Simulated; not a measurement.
# Is VAgGe in the AlB2 type a stable metal?

Question: is the lattice of VAgGe in the AlB2 type stable, and if so, what are its coupling constant and resistivity?

Method: DFT LDA, scalar-relativistic, plane waves, PAW; PAW set soft_1.

The structure was built from a prototype and need not be the compound's stable phase.

## Step 1: Set-up

The structure is hexagonal, space group P-6m2 (No. 187). Conventional cell: a = 3.889 Å, b = 3.889 Å, c = 4.083 Å, α = 90.00°, β = 90.00°, γ = 120.00°. Nearest to V lie 6 Ag at 3.03 Å and 6 Ge at 3.03 Å. Nearest to Ge lie 3 Ag at 2.25 Å and 6 V at 3.03 Å. Nearest to Ag lie 3 Ge at 2.25 Å and 6 V at 3.03 Å. Farther neighbours are not listed.

Coordinates:

```cif
data_structure
_symmetry_space_group_name_H-M 'P 1'
_symmetry_Int_Tables_number 1
_cell_length_a 3.8888
_cell_length_b 3.8888
_cell_length_c 4.0832
_cell_angle_alpha 90.000
_cell_angle_beta 90.000
_cell_angle_gamma 120.000
_cell_volume 53.48
loop_
_atom_site_label
_atom_site_type_symbol
_atom_site_fract_x
_atom_site_fract_y
_atom_site_fract_z
_atom_site_occupancy
V1 V 0.00000 0.00000 0.00000 1
Ge2 Ge 0.33333 0.66667 0.50000 1
Ag3 Ag 0.66667 0.33333 0.50000 1
```

## Step 2: A first look on a coarse mesh

A single point on a coarse mesh shows the starting pressure, whether the crystal is a metal and what a step costs.

Contents of input.yaml:

```yaml
crystal:
  lattice:
    - [3.88878, 0.0, 0.0]
    - [-1.94439, 3.36779, 0.0]
    - [0.0, 0.0, 4.08322]
  atoms:
    - { symbol: V, position: [0.0, 0.0, 0.0] }
    - { symbol: Ge, position: [0.33333333, 0.66666667, 0.5] }
    - { symbol: Ag, position: [0.66666667, 0.33333333, 0.5] }
kpoints:
  mp_grid: { grid: [6, 6, 4] }
hamiltonian:
  xc: lda
  pseudopotentials: { kind: paw, paw: { folder: soft_1 }, xc_functional: pbe }
scf:
  occupations: { method: gaussian, width: 0.1 }
output:
  forces: true
  stress: true
  eigenvalues: true
```

Command:

```
$ dft run input.yaml --threads 4 --pin off --max-ram 12288MiB --backend cpu --events-out ev --progress --plain --runs-dir out
```

Numbers of over 12 decimals in the logs are rounded to 6 here.

What it wrote:

```text
[the first part of the log is left out]
Entropy (-TS):   -0.010985 eV (-3.662 meV/atom)
Fermi energy:    13.367513 eV
--- Per-component energies (eV) ---
  E_band       = -615.440606
  E_kinetic    = 854.484309
  E_local      = -5870.144842  (includes V_loc(G=0)·N_el)
  E_nonlocal   = 346.349065
  E_hartree    = 2736.822047
  E_xc         = -343.275328
  E_vxc        = -411.358139  (∫ρ·V_xc dr)
  E_paw        = -6831.168727  (= ΣΔE_a)
  E_vpaw       = -1008.420271  (= ΣTr[D̂ρ^β])
  E_aug_tail   = 0.001416  (compensation charges beyond the density's cutoff)
  E_ewald      = -5427.660672
  E_core_change = 2.979285  (= ΣΔE_core)
  E_smearing   = -0.010985  (= −TS)
  E_closure    = -0.000000  (closes the sum)
  Σ components = -14531.624432   (vs F -14531.624432, Δ=0.00e0)
--- Forces (eV/Å), atoms counted from 1 ---
  atom   1  V     -0.00000000    -0.00000000     0.00000000
  atom   2  Ge     0.00000000    -0.00000000     0.00000000
  atom   3  Ag     0.00000000     0.00000000     0.00000000
  max |Σ_I F_I| component: 7.40e-17 eV/Å
--- Stress (GPa, compression-positive) ---
       11.497804       0.000000       0.000000
       -0.000000      11.497804       0.000000
        0.000000       0.000000     -26.363193
  P = ⅓ Tr σ = -1.1225 GPa (-11.225 kbar)
--- Band table (eV; the first three rows and the last of 21) ---
  k-point 0: bands = ["-80.0122", "-50.7276", "-43.6621", "-43.6621", "-43.3118", "-24.9505", "-24.8356", "-24.8356", "-11.4380", "-11.4380", "-11.4020", "-11.3800", "-11.3800", "1.9649", "6.0954", "6.0954", "7.3794", "7.6431", "7.6431", "12.1730", "12.6663", "12.8026", "12.8026", "13.5278", "13.5278", "15.8443", "17.4104", "17.4104"]
  k-point 1: bands = ["-80.0122", "-50.7275", "-43.6621", "-43.6621", "-43.3121", "-24.9533", "-24.8354", "-24.8354", "-11.4381", "-11.4381", "-11.4001", "-11.3805", "-11.3805", "2.2215", "6.0810", "6.0810", "7.5739", "7.5871", "7.5871", "10.1161", "13.0310", "13.0310", "13.1646", "13.4807", "13.4807", "17.1419", "17.1419", "17.1508"]
  k-point 2: bands = ["-80.0122", "-50.7275", "-43.6621", "-43.6621", "-43.3123", "-24.9561", "-24.8353", "-24.8353", "-11.4382", "-11.4382", "-11.3982", "-11.3809", "-11.3809", "2.5198", "6.0683", "6.0683", "7.5295", "7.5295", "8.1645", "8.4173", "13.3346", "13.3346", "13.4060", "13.4060", "13.4555", "16.8088", "16.8088", "17.9501"]
  k-point 20: bands = ["-80.0119", "-50.7266", "-43.6648", "-43.6635", "-43.3122", "-24.9538", "-24.8438", "-24.8433", "-11.4662", "-11.4523", "-11.3856", "-11.3855", "-11.3792", "3.8052", "6.8942", "7.0014", "7.1854", "7.2637", "8.6686", "9.4002", "10.0934", "11.6959", "12.3735", "13.7088", "14.1940", "15.0114", "15.0660", "15.1365"]
```

Wall time 1.4 s (4 threads of Arm Neoverse V1, shared host); peak memory 0.37 GiB; 4.7 s of CPU time.

This run has no spin polarisation, although V can carry a moment.

This step gave:

```
gap by band count : 2.33e-11 eV
pressure          : -1.123 GPa
volume per atom   : 17.83 Å³/atom
metallic on mesh  : yes
gap on the k-mesh : 0 eV
```

The start is at -1.1 GPa on this mesh and has no gap.

## Step 3: Relaxing cell and atoms

The structure is brought to rest under this functional.

input.yaml: that of step 2 with these lines changed.

```diff
@@ -10,3 +10,3 @@
 kpoints:
-  mp_grid: { grid: [6, 6, 4] }
+  mp_grid: { grid: [9, 9, 8] }
 hamiltonian:
@@ -20 +20,6 @@
   eigenvalues: true
+relax:
+  adjacent_minimum: "off"
+  f_tol: 0.005
+  max_steps: 80
+  cell: { stress_tol: 0.05 }
```

What it wrote:

```text
[...]
Crystal: 3 atoms, lattice volume = 53.476 Å³
Basis set: ecut = 420 eV, 1057 PW (Γ)
Bands: 28, of which v1, the nominal top of the filled ones, is band 23 counted from 1 (22 counted from 0)
Symmetry: 12 space group operations
[...]
k-points: 60 of 648 (time reversal used)
[...]
SCF iter   1: F=—  HF=-14534.791246 eV  |F-HF|=—  |Δ(HF+E_count)|=         —  Δρ=1.94e-1  dr2=3.16e1  ethr=3.10e-3  ⟨swp⟩=4.2  Hψ=5658  notcnv=0
[...]
SCF iter  11: F=-14531.634805 eV  HF=-14531.634805 eV  |F-HF|=2.97e-9  |Δ(HF+E_count)|=   7.19e-8  Δρ=4.72e-6  dr2=1.01e-8  ethr=2.17e-10  ⟨swp⟩=4.3  Hψ=5661  notcnv=0
SCF 1 converged in 11 iterations: F = -14531.634805 eV  dr2 = 1.01e-8
[...]
relax step   1: F+E_penalty+E_count = -14531.63480504 eV  Δ(F+E_penalty+E_count) = +0.000e0 eV  max|allowed force component| = 1.850e-16 eV/Å  Δτ_max = 0.0000 Å  P = -1.169 GPa  Ω = 53.476 Å³  (11 SCF iters, dr2 threshold 1.00e-7 eV, accepted)
Crystal: 3 atoms, lattice volume = 52.307 Å³
[...]
iter 1 solved again at ethr=4.94e-5 eV; its pass at ethr=3.10e-3 eV (dr2=2.27e-2 eV) is discarded
[...]
SCF iter   7: F=-14532.125772 eV  HF=-14532.125772 eV  |F-HF|=4.43e-8  |Δ(HF+E_count)|=   3.74e-8  Δρ=1.13e-5  dr2=7.86e-8  ethr=6.52e-10  ⟨swp⟩=4.9  Hψ=6471  notcnv=0
SCF 2 converged in 7 iterations: F = -14532.125772 eV  dr2 = 7.86e-8
relax step   2: F+E_penalty+E_count = -14532.12577210 eV  Δ(F+E_penalty+E_count) = -4.910e-1 eV  max|allowed force component| = 3.084e-16 eV/Å  Δτ_max = 0.0000 Å  P = -3.138 GPa  Ω = 52.307 Å³  energy of the carried Pulay correction = +4.207e-4 eV  (7 SCF iters, dr2 threshold 3.00e-7 eV, accepted)
Crystal: 3 atoms, lattice volume = 50.502 Å³
Basis set: ecut = 420 eV, 997 PW (Γ)
[...]
SCF iter   7: F=-14532.524359 eV  HF=-14532.524359 eV  |F-HF|=9.67e-8  |Δ(HF+E_count)|=   1.18e-7  Δρ=1.72e-5  dr2=1.83e-7  ethr=6.52e-10  ⟨swp⟩=5.0  Hψ=7064  notcnv=0
SCF 3 converged in 7 iterations: F = -14532.524359 eV  dr2 = 1.83e-7
relax step   3: F+E_penalty+E_count = -14532.52435858 eV  Δ(F+E_penalty+E_count) = -3.986e-1 eV  max|allowed force component| = 2.837e-16 eV/Å  Δτ_max = 0.0000 Å  P = -2.904 GPa  Ω = 50.502 Å³  energy of the carried Pulay correction = +1.201e-3 eV  (7 SCF iters, dr2 threshold 3.00e-7 eV, accepted)
[... from here on, the SCF cycles and remarks between the steps are left out ...]
relax step   4: F+E_penalty+E_count = -14532.86691954 eV  Δ(F+E_penalty+E_count) = -3.426e-1 eV  max|allowed force component| = 1.480e-16 eV/Å  Δτ_max = 0.0000 Å  P = -2.114 GPa  Ω = 48.675 Å³  energy of the carried Pulay correction = +2.029e-3 eV  (8 SCF iters, dr2 threshold 3.00e-7 eV, accepted)
relax step   5: F+E_penalty+E_count = -14533.15730132 eV  Δ(F+E_penalty+E_count) = -2.904e-1 eV  max|allowed force component| = 1.110e-16 eV/Å  Δτ_max = 0.0000 Å  P = -0.714 GPa  Ω = 46.827 Å³  energy of the carried Pulay correction = +2.902e-3 eV  (8 SCF iters, dr2 threshold 3.00e-7 eV, accepted)
relax step   6: F+E_penalty+E_count = -14533.43350965 eV  Δ(F+E_penalty+E_count) = -2.762e-1 eV  max|allowed force component| = 1.357e-16 eV/Å  Δτ_max = 0.0000 Å  P = +0.171 GPa  Ω = 45.295 Å³  energy of the carried Pulay correction = +3.629e-3 eV  (7 SCF iters, dr2 threshold 3.00e-7 eV, accepted)
relax step   7: F+E_penalty+E_count = -14533.70626017 eV  Δ(F+E_penalty+E_count) = -2.728e-1 eV  max|allowed force component| = 1.912e-16 eV/Å  Δτ_max = 0.0000 Å  P = +1.882 GPa  Ω = 43.731 Å³  energy of the carried Pulay correction = +4.404e-3 eV  (6 SCF iters, dr2 threshold 3.00e-7 eV, accepted)
relax step   8: F+E_penalty+E_count = -14533.81953961 eV  Δ(F+E_penalty+E_count) = -1.133e-1 eV  max|allowed force component| = 1.912e-16 eV/Å  Δτ_max = 0.0000 Å  P = +3.544 GPa  Ω = 42.712 Å³  energy of the carried Pulay correction = +4.857e-3 eV  (6 SCF iters, dr2 threshold 3.00e-7 eV, accepted)
relax step   9: F+E_penalty+E_count = -14533.82707226 eV  Δ(F+E_penalty+E_count) = -7.533e-3 eV  max|allowed force component| = 2.776e-17 eV/Å  Δτ_max = 0.0000 Å  P = -1.900 GPa  Ω = 44.090 Å³  energy of the carried Pulay correction = +4.027e-3 eV  (6 SCF iters, dr2 threshold 3.00e-7 eV, accepted)
relax step  10: F+E_penalty+E_count = -14533.83057705 eV  Δ(F+E_penalty+E_count) = -3.505e-3 eV  max|allowed force component| = 9.560e-17 eV/Å  Δτ_max = 0.0000 Å  P = +0.002 GPa  Ω = 43.597 Å³  energy of the carried Pulay correction = +4.331e-3 eV  (6 SCF iters, dr2 threshold 3.00e-7 eV, accepted)
relax step  11: F+E_penalty+E_count = -14533.83057979 eV  Δ(F+E_penalty+E_count) = -2.732e-6 eV  max|allowed force component| = 6.476e-17 eV/Å  Δτ_max = 0.0000 Å  P = +0.000 GPa  Ω = 43.598 Å³  energy of the carried Pulay correction = +4.331e-3 eV  (6 SCF iters, dr2 threshold 8.64e-9 eV, accepted)
relax step  12: F+E_penalty+E_count = -14533.83793959 eV  Δ(F+E_penalty+E_count) = -7.360e-3 eV  max|allowed force component| = 5.243e-17 eV/Å  Δτ_max = 0.0000 Å  P = +0.273 GPa  Ω = 43.598 Å³  stress off target by 4.36e-1 GPa  SCF on the basis re-selected at this cell (its energy is not comparable with the rows above)  (7 SCF iters)
relax step  13: F+E_penalty+E_count = -14533.83805560 eV  Δ(F+E_penalty+E_count) = -1.160e-4 eV  max|allowed force component| = 5.551e-17 eV/Å  Δτ_max = 0.0000 Å  P = +0.017 GPa  Ω = 43.660 Å³  energy of the carried Pulay correction = -3.624e-5 eV  (6 SCF iters, dr2 threshold 3.00e-7 eV, accepted)
[...]
SCF iter   7: F=-14533.838100 eV  HF=-14533.838100 eV  |F-HF|=1.82e-12  |Δ(HF+E_count)|=  1.82e-12  Δρ=5.30e-10  dr2=6.27e-17  ethr=1.00e-12  ⟨swp⟩=2.0  Hψ=3992  notcnv=0
SCF 14 converged in 7 iterations: F = -14533.838100 eV  dr2 = 6.27e-17
relax step  14: F+E_penalty+E_count = -14533.83810040 eV  Δ(F+E_penalty+E_count) = -4.480e-5 eV  max|allowed force component| = 4.318e-17 eV/Å  Δτ_max = 0.0000 Å  P = +0.017 GPa  Ω = 43.660 Å³  stress off target by 2.57e-2 GPa  SCF on the basis re-selected at this cell (its energy is not comparable with the rows above)  (7 SCF iters)
[...]
SCF converged after 7 iterations
Free energy (F): -14533.838100 eV
[...]
Internal energy: -14533.820588 eV  (E = F + TS)
E sigma→0 (E₀):  -14533.829344 eV
Entropy (-TS):   -0.017512 eV (-5.837 meV/atom)
Fermi energy:    17.392784 eV
[...]
--- Stress (GPa, compression-positive) ---
        0.025688       0.000000       0.000000
        0.000000       0.025688       0.000000
        0.000000       0.000000       0.000881
  P = ⅓ Tr σ = 0.0174 GPa (0.174 kbar)
--- Band table (eV; the first three rows and the last of 60) ---
  k-point 0: bands = [... 19 lower, 14.8034, 14.8034, 15.4079, 17.7396, 18.6157, 18.6157, 20.0933, 20.0933, ... 1 higher]
  k-point 1: bands = [... 19 lower, 15.1990, 15.1990, 15.7810, 17.8792, 18.0335, 18.0335, 20.6718, 20.6718, ... 1 higher]
  k-point 2: bands = [... 19 lower, 16.0641, 16.0641, 16.3118, 17.2701, 17.2701, 18.1543, 19.2189, 20.7648, ... 1 higher]
  k-point 59: bands = [... 19 lower, 13.8940, 15.3029, 15.4452, 16.3068, 18.2152, 18.4829, 18.6738, 18.7321, ... 1 higher]
--- Relaxed structure (12 steps of the walk, 12 accepted, 2 SCFs on fresh bases) ---
  F+E_penalty+E_count = -14533.83810040 eV   max|allowed force component| = 4.318e-17 eV/Å   (the final SCF, on the basis selected at the relaxed cell)
  cell:  # Å, volume = 43.6604 Å³
    - [4.301136, 0, 0.0]
    - [-2.150568, 3.724893, 0.0]
    - [0.0, 0.0, 2.725152]
  atoms:
    - { symbol: V, position: [0, 0, 0.0] }
    - { symbol: Ge, position: [0.333333, 0.666667, 0.500000] }
    - { symbol: Ag, position: [0.666667, 0.333333, 0.500000] }
```

Wall time 43 s (4 threads); peak memory 0.47 GiB.

Relaxation path:

```tsv
step	energy less that of the first step (eV)	largest force component (eV/Å)	pressure (GPa)	volume (Å³)
1	0.0000	0.0000	-1.17	53.48
2	-0.4910	0.0000	-3.14	52.31
3	-0.8896	0.0000	-2.90	50.50
4	-1.2321	0.0000	-2.11	48.67
5	-1.5225	0.0000	-0.71	46.83
6	-1.7987	0.0000	0.17	45.30
7	-2.0715	0.0000	1.88	43.73
8	-2.1847	0.0000	3.54	42.71
9	-2.1923	0.0000	-1.90	44.09
10	-2.1958	0.0000	0.00	43.60
11	-2.1958	0.0000	0.00	43.60
12*	-2.2031	0.0000	0.27	43.60
13	-2.2033	0.0000	0.02	43.66
14*	-2.2033	0.0000	0.02	43.66
```

Relaxation steps marked * repeat the geometry before them on a plane-wave basis chosen anew for their cell, so energy and pressure can jump there.

Forces are held to the 12 operations that the run works with; a distortion that breaks them can't arise in this run.

```tsv
cell as run	before	after	change
a (Å)	3.889	4.301	+10.6 %
b (Å)	3.889	4.301	+10.6 %
c (Å)	4.083	2.725	-33.3 %
volume (Å³/atom)	17.83	14.55	-18.4 %
```

Final coordinates:

```xyz
3
Lattice="4.3011 0.0000 0.0000 -2.1506 3.7249 0.0000 0.0000 0.0000 2.7252" Properties=species:S:1:pos:R:3 pbc="T T T"
V     0.0000    0.0000    0.0000
Ge    0.0000    2.4833    1.3626
Ag    2.1506    1.2416    1.3626
```

Numbers from this step:

```yaml
pressure: 0.01742 GPa
volume_per_atom: 14.55 Å³/atom
```

The largest force is now zero by symmetry and the largest stress component 0.026 GPa.

## Step 4: Relaxing cell and atoms

The cell moved far, so the relaxation is started again from the new cell to confirm it.

input.yaml, the sections that differ from step 3:

```yaml
crystal:
  lattice:
    - [4.3011363637, 0.0, 0.0]
    - [-2.1505681819, 3.7248933561, 0.0]
    - [0.0, 0.0, 2.7251518501]
  atoms:
    - { symbol: V, position: [0.0, 0.0, 0.0] }
    - { symbol: Ge, position: [0.3333333333, 0.6666666667, 0.5] }
    - { symbol: Ag, position: [0.6666666667, 0.3333333333, 0.5] }
kpoints:
  mp_grid: { grid: [9, 9, 10] }
# hamiltonian, scf, output, relax: as in step 3
```

What it wrote:

```text
[the first part of the log is left out]
  E_paw        = -6832.617096  (= ΣΔE_a)
  E_vpaw       = -1010.925242  (= ΣTr[D̂ρ^β])
  E_aug_tail   = 0.001487  (compensation charges beyond the density's cutoff)
  E_ewald      = -6071.966093
  E_core_change = 2.979285  (= ΣΔE_core)
  E_smearing   = -0.014852  (= −TS)
  E_closure    = 0.000000  (closes the sum)
  Σ components = -14533.843607   (vs F -14533.843607, Δ=0.00e0)
[...]
--- Stress (GPa, compression-positive) ---
       -0.022141       0.000000       0.000000
        0.000000      -0.022141      -0.000000
        0.000000      -0.000000       0.015405
  P = ⅓ Tr σ = -0.0096 GPa (-0.096 kbar)
--- Band table (eV; the first three rows and the last of 72) ---
[...]
--- Relaxed structure (2 steps of the walk, 2 accepted, 1 SCFs on fresh bases) ---
[...]
cell:  # Å, volume = 43.6481 Å³
    - [4.298945, 2.885299082167401e-11, 0]
    - [-2.149473, 3.722996, 0]
    - [0, 0, 2.727162]
  atoms:
    - { symbol: V, position: [0, 0, 0] }
    - { symbol: Ge, position: [0.333333, 0.666667, 0.5] }
    - { symbol: Ag, position: [0.666667, 0.333333, 0.5] }
```

Wall time 8.9 s (4 threads); peak memory 0.46 GiB.

Little changed from the start: no atom moved by 0.005 Å and no cell edge by 0.1 %.

Numbers from this step:

```yaml
pressure: -0.009626 GPa
```

The largest force is now zero by symmetry and the largest stress component 0.022 GPa.

## Step 5: Relaxing tightly for phonons

No force is left; the cell is relaxed once more with another smearing and tight thresholds.

input.yaml, the sections that differ from step 4:

```yaml
crystal:
  lattice:
    - [4.2989450937, 0.0, 0.0]
    - [-2.1494725469, 3.7229956606, 0.0]
    - [0.0, 0.0, 2.7271621425]
  atoms:
    - { symbol: V, position: [0.0, 0.0, 0.0] }
    - { symbol: Ge, position: [0.3333333333, 0.6666666667, 0.5] }
    - { symbol: Ag, position: [0.6666666667, 0.3333333333, 0.5] }
kpoints:
  mp_grid: { grid: [9, 9, 9] }
scf:
  occupations: { method: methfessel_paxton, width: 0.2 }
relax:
  adjacent_minimum: "off"
  f_tol: 0.001
  max_steps: 60
  cell: { stress_tol: 0.01 }
# hamiltonian, output: as in step 4
```

What it wrote:

```text
[the first part of the log is left out]
  E_paw        = -6832.615098  (= ΣΔE_a)
  E_vpaw       = -1010.919926  (= ΣTr[D̂ρ^β])
  E_aug_tail   = 0.001488  (compensation charges beyond the density's cutoff)
  E_ewald      = -6071.870910
  E_core_change = 2.979285  (= ΣΔE_core)
  E_smearing   = -0.002730  (= −TS)
  E_closure    = 0.000000  (closes the sum)
  Σ components = -14533.833207   (vs F -14533.833207, Δ=0.00e0)
[...]
--- Stress (GPa, compression-positive) ---
        0.000659      -0.000000       0.000000
       -0.000000       0.000659       0.000000
        0.000000       0.000000      -0.002816
  P = ⅓ Tr σ = -0.0005 GPa (-0.005 kbar)
--- Band table (eV; the first three rows and the last of 60) ---
[...]
--- Relaxed structure (2 steps of the walk, 2 accepted, 1 SCFs on fresh bases) ---
[...]
cell:  # Å, volume = 43.6504 Å³
    - [4.299165, 2.8868862584301332e-11, 0.0]
    - [-2.149583, 3.723186, 0.0]
    - [0.0, 0.0, 2.727027]
  atoms:
    - { symbol: V, position: [0, 0, 0.0] }
    - { symbol: Ge, position: [0.333333, 0.666667, 0.5] }
    - { symbol: Ag, position: [0.666667, 0.333333, 0.5] }
```

Wall time 7 s (4 threads); peak memory 0.45 GiB; 26 s of CPU time.

Little changed from the start: no atom moved by 0.005 Å and no cell edge by 0.1 %.

Numbers from this step:

```yaml
pressure: -4.99e-4 GPa
```

The largest force is now zero by symmetry and the largest stress component 0.0028 GPa, small enough for phonons.

(Continued in part 2 of 3.)

[Logs are printed without paths, hosts, clocks, repeated set-up lines and the standing remarks that a program may print on its own settings, such as how far it seeks lower states.]

[Hosts, paths, dates, database ids (printed as entryN), source tags and the programs' standing remarks are cut or masked in the printed files.]
